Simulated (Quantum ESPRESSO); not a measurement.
# Band extrema and thermoelectric coefficients of GeBr2 (invented, CdI2 type), part 2 of 7

Aim: where do the bands of GeBr2 (invented, CdI2 type) have their extrema, how heavy are electrons and holes, and what Seebeck coefficient follows?

Quantum ESPRESSO 7.5; DFT LDA, scalar-relativistic, plane waves, PseudoDojo norm-conserving pseudopotentials.

So far, gap on the ground-state mesh (eV): step 2 (a first look on a coarse mesh) 1.89.

## (3) Relaxation

Gaps and masses hang on the geometry, which is therefore relaxed at this level first.

File relax.in:

```
&CONTROL
  calculation   = 'vc-relax'
  prefix        = 'x'
  outdir        = './tmp'
  pseudo_dir    = './pseudo'
  tprnfor       = .true.
  tstress       = .true.
  forc_conv_thr = 2.0d-05
  etot_conv_thr = 1.0d-07
  nstep         = 40
/
&SYSTEM
  ibrav       = 0
  nat         = 3
  ntyp        = 2
  ecutwfc     = 78.0
  occupations = 'fixed'
  nbnd        = 16
/
&ELECTRONS
  conv_thr         = 1.0d-11
  mixing_beta      = 0.7
  electron_maxstep = 100
/
&IONS
/
&CELL
  press_conv_thr = 0.1
/
ATOMIC_SPECIES
 Ge     72.6300  Ge.upf
 Br     79.9040  Br.upf
CELL_PARAMETERS angstrom
     3.804231260    0.000000000    0.000000000
    -1.902115630    3.294560913    0.000000000
     0.000000000    0.000000000    6.406140000
ATOMIC_POSITIONS crystal
 Ge     0.000000000   0.000000000   0.000000000
 Br     0.333333333   0.666666667   0.242435000
 Br     0.666666667   0.333333333   0.757565000
K_POINTS automatic
 9 9 4 0 0 0
```

Run with:

```console
> OMP_NUM_THREADS=1 mpirun -n 4 pw.x -nk 4 -in relax.in > relax.out
```

Output:

```text
[banner, memory and clock lines left out]
Program PWSCF v.7.5

     Message from routine setup:
     using ibrav=0 with symmetry is DISCOURAGED, use correct ibrav instead

     G-vector sticks info

     bravais-lattice index     =            0
     lattice parameter (alat)  =       7.1890  a.u.
     unit-cell volume          =     541.8231 (a.u.)^3
     number of atoms/cell      =            3
     number of atomic types    =            2
     number of electrons       =        28.00
     number of Kohn-Sham states=           16
     kinetic-energy cutoff     =      78.0000  Ry
     charge density cutoff     =     312.0000  Ry
     scf convergence threshold =      1.0E-11
     mixing beta               =       0.7000
     number of iterations used =            8  plain     mixing
     energy convergence thresh.=      1.0E-07
     force convergence thresh. =      2.0E-05
     press convergence thresh. =      1.0E-01
     Exchange-correlation= SLA  PW   NOGX NOGC
                           (   1   4   0   0   0   0   0)
     nstep                     =           40

     celldm(1)=   7.188955  celldm(2)=   0.000000  celldm(3)=   0.000000
     celldm(4)=   0.000000  celldm(5)=   0.000000  celldm(6)=   0.000000

     crystal axes: (cart. coord. in units of alat)
               a(1) = (   1.000000   0.000000   0.000000 )
               a(2) = (  -0.500000   0.866025   0.000000 )
               a(3) = (   0.000000   0.000000   1.683951 )

     reciprocal axes: (cart. coord. in units 2 pi/alat)
               b(1) = (  1.000000  0.577350 -0.000000 )
               b(2) = (  0.000000  1.154701  0.000000 )
               b(3) = (  0.000000 -0.000000  0.593841 )

     PseudoPot. # 1 for Ge read from file:
     ./pseudo/Ge.upf
     Pseudo is Norm-conserving + core correction, Zval = 14.0
     Using radial grid of 1524 points,  6 beta functions with:
                l(1) =   0
                l(2) =   0
                l(3) =   1
                l(4) =   1
                l(5) =   2
                l(6) =   2

     PseudoPot. # 2 for Br read from file:
     ./pseudo/Br.upf
     Pseudo is Norm-conserving + core correction, Zval =  7.0
     Using radial grid of 1084 points,  6 beta functions with:
                l(1) =   0
                l(2) =   0
                l(3) =   1
                l(4) =   1
                l(5) =   2
                l(6) =   2

     atomic species   valence    mass     pseudopotential
     Ge               14.00    72.63000     Ge( 1.00)
     Br                7.00    79.90400     Br( 1.00)

     12 Sym. Ops., with inversion, found

   Cartesian axes

     site n.     atom                  positions (alat units)
         1        Ge     tau(   1) = (   0.0000000   0.0000000   0.0000000  )
         2        Br     tau(   2) = (  -0.0000000   0.5773503   0.4082487  )
         3        Br     tau(   3) = (   0.5000000   0.2886751   1.2757025  )

     number of k points=    43
                       cart. coord. in units 2pi/alat
        k(    1) = (   0.0000000   0.0000000   0.0000000), wk =   0.0061728
        k(    2) = (   0.0000000   0.0000000   0.1484604), wk =   0.0123457
        k(    3) = (   0.0000000   0.0000000  -0.2969207), wk =   0.0061728
        k(    4) = (   0.0000000   0.1283001   0.0000000), wk =   0.0370370
        k(    5) = (   0.0000000   0.1283001   0.1484604), wk =   0.0370370
        k(    6) = (   0.0000000   0.1283001  -0.2969207), wk =   0.0370370
        k(    7) = (   0.0000000   0.2566001   0.0000000), wk =   0.0370370
        k(    8) = (   0.0000000   0.2566001   0.1484604), wk =   0.0370370
        k(    9) = (   0.0000000   0.2566001  -0.2969207), wk =   0.0370370
        k(   10) = (   0.0000000   0.3849002   0.0000000), wk =   0.0370370
        k(   11) = (   0.0000000   0.3849002   0.1484604), wk =   0.0370370
        k(   12) = (   0.0000000   0.3849002  -0.2969207), wk =   0.0370370
        k(   13) = (   0.0000000   0.5132002   0.0000000), wk =   0.0370370
        k(   14) = (   0.0000000   0.5132002   0.1484604), wk =   0.0370370
        k(   15) = (   0.0000000   0.5132002  -0.2969207), wk =   0.0370370
        k(   16) = (   0.1111111   0.1924501   0.0000000), wk =   0.0370370
[...]
Dense  grid:    50427 G-vectors     FFT dimensions: (  45,  45,  72)

     Initial potential from superposition of free atoms

     starting charge      27.9993, renormalised to      28.0000
     Starting wfcs are   17 randomized atomic wfcs

     per-process dynamical memory:    52.0 Mb

     Self-consistent Calculation

     iteration #  1     ecut=    78.00 Ry     beta= 0.70
     Davidson diagonalization with overlap
     ethr =  1.00E-02,  avg # of iterations =  2.7

     Threshold (ethr) on eigenvalues was too large:
     Diagonalizing with lowered threshold

     Davidson diagonalization with overlap
     ethr =  1.30E-04,  avg # of iterations =  3.9

     total energy              =    -241.70270040 Ry
     estimated scf accuracy    <       0.02731609 Ry

     iteration #  2     ecut=    78.00 Ry     beta= 0.70
     Davidson diagonalization with overlap
     ethr =  9.76E-05,  avg # of iterations =  2.8

     total energy              =    -241.70698108 Ry
     estimated scf accuracy    <       0.02498231 Ry

     iteration #  3     ecut=    78.00 Ry     beta= 0.70
     Davidson diagonalization with overlap
     ethr =  8.92E-05,  avg # of iterations =  2.1

     total energy              =    -241.71278662 Ry
     estimated scf accuracy    <       0.00114226 Ry

     iteration #  4     ecut=    78.00 Ry     beta= 0.70
     Davidson diagonalization with overlap
     ethr =  4.08E-06,  avg # of iterations =  3.6

     total energy              =    -241.71302562 Ry
     estimated scf accuracy    <       0.00005112 Ry

     iteration #  5     ecut=    78.00 Ry     beta= 0.70
     Davidson diagonalization with overlap
     ethr =  1.83E-07,  avg # of iterations =  3.0

     total energy              =    -241.71303182 Ry
     estimated scf accuracy    <       0.00000296 Ry

     iteration #  6     ecut=    78.00 Ry     beta= 0.70
     Davidson diagonalization with overlap
     ethr =  1.06E-08,  avg # of iterations =  3.3

     total energy              =    -241.71303293 Ry
     estimated scf accuracy    <       0.00000010 Ry

     iteration #  7     ecut=    78.00 Ry     beta= 0.70
     Davidson diagonalization with overlap
     ethr =  3.61E-10,  avg # of iterations =  3.1

     total energy              =    -241.71303296 Ry
     estimated scf accuracy    <       0.00000003 Ry

     iteration #  8     ecut=    78.00 Ry     beta= 0.70
[...]
Ge               14.00    72.63000     Ge( 1.00)
     Br                7.00    79.90400     Br( 1.00)

     12 Sym. Ops., with inversion, found

   Cartesian axes

     site n.     atom                  positions (alat units)
         1        Ge     tau(   1) = (  -0.0000000   0.0000000   0.0000000  )
         2        Br     tau(   2) = (  -0.0000000   0.5942721   0.4201302  )
         3        Br     tau(   3) = (   0.5146548   0.2971361   1.1867311  )

     number of k points=    43
                       cart. coord. in units 2pi/alat
[...]
k(   36) = (   0.3238417   0.5609102  -0.3111656), wk =   0.0123457
        k(   37) = (  -0.0000000   0.1246467  -0.1555828), wk =   0.0370370
        k(   38) = (  -0.0000000   0.2492934  -0.1555828), wk =   0.0370370
        k(   39) = (  -0.0000000   0.3739402  -0.1555828), wk =   0.0370370
        k(   40) = (  -0.0000000   0.4985869  -0.1555828), wk =   0.0370370
        k(   41) = (  -0.1079472   0.3116168  -0.1555828), wk =   0.0740741
        k(   42) = (  -0.1079472   0.4362635  -0.1555828), wk =   0.0740741
        k(   43) = (  -0.2158945   0.4985869  -0.1555828), wk =   0.0740741

     Dense  grid:    50921 G-vectors     FFT dimensions: (  45,  45,  72)

     Initial potential from superposition of free atoms

     starting charge      27.9993, renormalised to      28.0000
     Starting wfcs are   17 randomized atomic wfcs

     per-process dynamical memory:    55.6 Mb

     Self-consistent Calculation

[...]
c_bands:  1 eigenvalues not converged
[...]
total energy              =    -241.72027064 Ry
[...]
iteration #  6     ecut=    78.00 Ry     beta= 0.70
     Davidson diagonalization with overlap
     ethr =  1.07E-08,  avg # of iterations =  3.7

     total energy              =    -241.72027185 Ry
     estimated scf accuracy    <       0.00000003 Ry

     iteration #  7     ecut=    78.00 Ry     beta= 0.70
     Davidson diagonalization with overlap
     ethr =  1.17E-10,  avg # of iterations =  4.2

     total energy              =    -241.72027186 Ry
     estimated scf accuracy    <       0.00000002 Ry

     iteration #  8     ecut=    78.00 Ry     beta= 0.70
     Davidson diagonalization with overlap
     ethr =  8.90E-11,  avg # of iterations =  2.0

     total energy              =    -241.72027187 Ry
     estimated scf accuracy    <          1.6E-09 Ry

     iteration #  9     ecut=    78.00 Ry     beta= 0.70
     Davidson diagonalization with overlap
     ethr =  5.56E-12,  avg # of iterations =  2.8

     total energy              =    -241.72027187 Ry
     estimated scf accuracy    <          4.0E-10 Ry

     iteration # 10     ecut=    78.00 Ry     beta= 0.70
     Davidson diagonalization with overlap
     ethr =  1.44E-12,  avg # of iterations =  2.0

     total energy              =    -241.72027187 Ry
     estimated scf accuracy    <          8.9E-12 Ry

     iteration # 11     ecut=    78.00 Ry     beta= 0.70
     Davidson diagonalization with overlap
     ethr =  1.00E-13,  avg # of iterations =  2.7

     total energy              =    -241.72027187 Ry
     estimated scf accuracy    <          9.4E-13 Ry

     iteration # 12     ecut=    78.00 Ry     beta= 0.70
     Davidson diagonalization with overlap
     ethr =  1.00E-13,  avg # of iterations =  1.0

     total energy              =    -241.72027187 Ry
     estimated scf accuracy    <          2.7E-13 Ry

     iteration # 13     ecut=    78.00 Ry     beta= 0.70
     Davidson diagonalization with overlap
     ethr =  1.00E-13,  avg # of iterations =  1.0

     End of self-consistent calculation

          k = 0.0000 0.0000 0.0000 (  6381 PWs)   bands (ev):

[...]
k =-0.0000-0.0000 0.1556 (  6368 PWs)   bands (ev):

[...]
k =-0.0000 0.1246 0.1556 (  6394 PWs)   bands (ev):

[...]
k =-0.0000 0.2493 0.1556 (  6380 PWs)   bands (ev):

[...]
k =-0.0000 0.3739 0.1556 (  6385 PWs)   bands (ev):

[...]
k =-0.0000 0.4986 0.1556 (  6354 PWs)   bands (ev):

[...]
k =-0.0000 0.4986-0.3112 (  6358 PWs)   bands (ev):

[...]
k = 0.1079 0.1870 0.1556 (  6390 PWs)   bands (ev):

[...]
k = 0.1079 0.3116 0.1556 (  6374 PWs)   bands (ev):

[...]
k = 0.1079 0.4363 0.1556 (  6371 PWs)   bands (ev):

[...]
k = 0.1079 0.5609-0.0000 (  6370 PWs)   bands (ev):

[...]
k = 0.1079 0.5609 0.1556 (  6344 PWs)   bands (ev):

[...]
k = 0.1079 0.5609-0.3112 (  6358 PWs)   bands (ev):

[...]
k = 0.2159 0.3739-0.0000 (  6362 PWs)   bands (ev):

[...]
k = 0.2159 0.3739 0.1556 (  6364 PWs)   bands (ev):

[...]
k = 0.2159 0.3739-0.3112 (  6386 PWs)   bands (ev):

[...]
k = 0.2159 0.4986-0.0000 (  6349 PWs)   bands (ev):

[...]
k = 0.2159 0.4986 0.1556 (  6359 PWs)   bands (ev):

[...]
k = 0.2159 0.4986-0.3112 (  6360 PWs)   bands (ev):

[...]
k = 0.3238 0.5609-0.0000 (  6330 PWs)   bands (ev):

[...]
k = 0.3238 0.5609 0.1556 (  6345 PWs)   bands (ev):

[...]
k = 0.3238 0.5609-0.3112 (  6348 PWs)   bands (ev):

[...]
k =-0.0000 0.1246-0.1556 (  6394 PWs)   bands (ev):

[...]
k =-0.0000 0.2493-0.1556 (  6380 PWs)   bands (ev):

[...]
k =-0.0000 0.3739-0.1556 (  6385 PWs)   bands (ev):

[...]
k =-0.0000 0.4986-0.1556 (  6354 PWs)   bands (ev):

   -19.5686 -19.5604 -19.5595 -19.5552 -19.5545  -9.8011  -9.6041  -3.0980
    -0.0490   1.3655   1.6990   2.8403   2.9277   3.8042   7.6206   8.7115

          k =-0.1079 0.3116-0.1556 (  6374 PWs)   bands (ev):

   -19.5656 -19.5604 -19.5591 -19.5576 -19.5559 -10.0922  -9.6525  -2.7913
     0.5532   1.5077   1.8820   2.7174   3.1766   4.5234   7.5880   8.4118

          k =-0.1079 0.4363-0.1556 (  6371 PWs)   bands (ev):

   -19.5673 -19.5602 -19.5597 -19.5562 -19.5548  -9.8621  -9.5990  -3.0101
     0.0796   1.3575   1.5299   2.5835   3.0322   4.2538   7.7143   8.6451

          k =-0.2159 0.4986-0.1556 (  6359 PWs)   bands (ev):

   -19.5662 -19.5618 -19.5587 -19.5564 -19.5551  -9.7184  -9.5839  -3.1217
     0.2171   0.8594   1.2626   2.3434   2.8614   4.2945   8.1670   8.7456

     highest occupied, lowest unoccupied level (ev):     4.7003    6.5534

!    total energy              =    -241.72027187 Ry
     estimated scf accuracy    <          1.4E-14 Ry

     The total energy is the sum of the following terms:
     one-electron contribution =    -127.48071356 Ry
     hartree contribution      =      77.65143707 Ry
     xc contribution           =     -63.51116990 Ry
     ewald contribution        =    -128.37982547 Ry

     convergence has been achieved in  13 iterations

     Forces acting on atoms (cartesian axes, Ry/au):

     atom    1 type  1   force =    -0.00000000    0.00000000   -0.00000000
     atom    2 type  2   force =     0.00000000    0.00000000   -0.00000261
     atom    3 type  2   force =    -0.00000000    0.00000000    0.00000261

     Total force =     0.000004     Total SCF correction =     0.000000

     Computing stress (Cartesian axis) and pressure

          total   stress  (Ry/bohr**3)                   (kbar)     P=        0.35
   0.00000360  -0.00000000  -0.00000000            0.53       -0.00       -0.00
   0.00000000   0.00000360  -0.00000000            0.00        0.53       -0.00
  -0.00000000  -0.00000000   0.00000004           -0.00       -0.00        0.01

     XML data file, charge density, pseudopotentials, collected wavefunctions
```

It took 5.5 min on 4 MPI ranks of Arm Neoverse V2, shared host; peak memory 0.11 GiB; 22 min of CPU time.

The steps of the relaxation:

| step | energy less that of the first step (eV) | largest force (eV/Å) | volume (Å³) |
| --- | --- | --- | --- |
| 1 | 0.0000 | 0.6513 | 80.29 |
| 2 | -0.0444 | 0.4339 | 81.84 |
| 3 | -0.0721 | 0.2165 | 83.50 |
| 4 | -0.0805 | 0.0453 | 84.88 |
| 5 | -0.0812 | 0.0288 | 84.98 |
| 6 | -0.0820 | 0.0200 | 85.00 |
| 7 | -0.0831 | 0.0141 | 84.97 |
| 8 | -0.0846 | 0.0102 | 84.88 |
| 9 | -0.0867 | 0.0087 | 84.69 |
| 10 | -0.0895 | 0.0101 | 84.35 |
| 11 | -0.0927 | 0.0158 | 83.78 |
| 12 | -0.0953 | 0.0274 | 82.79 |
| 13 | -0.0958 | 0.0353 | 82.36 |
| 14 | -0.0963 | 0.0447 | 81.97 |
| 15 | -0.0970 | 0.0554 | 81.44 |
| 16 | -0.0974 | 0.0505 | 81.25 |
| 17 | -0.0977 | 0.0315 | 81.17 |
| 18 | -0.0978 | 0.0105 | 81.16 |
| 19 | -0.0979 | 0.0005 | 81.17 |
| 20 | -0.0979 | 0.0003 | 81.17 |
| 21 | -0.0979 | 0.0000 | 81.17 |
| 22 | -0.0985 | 0.0001 | 81.17 |

| conventional cell, symmetrised | before | after | change |
| --- | --- | --- | --- |
| a (Å) | 3.804 | 3.916 | +2.9 % |
| b (Å) | 3.804 | 3.916 | +2.9 % |
| c (Å) | 6.406 | 6.113 | -4.6 % |
| volume (Å³/atom) | 26.76 | 27.06 | +1.1 % |

The atoms that moved most (Å, as changes of fractional coordinates times the final cell):

```csv
atom,dx,dy,dz,length
Br3,0.000,0.000,-0.116,0.116
Br2,0.000,0.000,0.116,0.116
```

Final coordinates:

```xyz
3
Lattice="3.9157 0.0000 0.0000 -1.9579 3.3911 0.0000 0.0000 0.0000 6.1129" Properties=species:S:1:pos:R:3 pbc="T T T"
Ge    0.0000    0.0000    0.0000
Br    0.0000    2.2607    1.5983
Br    1.9579    1.1304    4.5146
```

Numbers from this step:

| Quantity | Value |
| --- | --- |
| free energy | -3288.7718 eV |
| energy per atom | -1096.2573 eV |
| volume per atom | 27.06 Å³ |
| pressure | 0.03567 GPa |
| gap on the ground-state mesh | 1.853 eV |

The relaxation ends with a largest force of 6.7e-5 eV/Å.

(Continued in part 3 of 7.)

[Launcher and loader lines and one remark on files are left out of these logs.]

[Logs are printed without paths, hosts, clocks, repeated set-up lines and the standing remarks that a program may print on its own settings, such as how far it seeks lower states.]

[Hosts, paths, dates, database ids (printed as entryN), source tags and the programs' standing remarks are cut or masked in the printed files.]
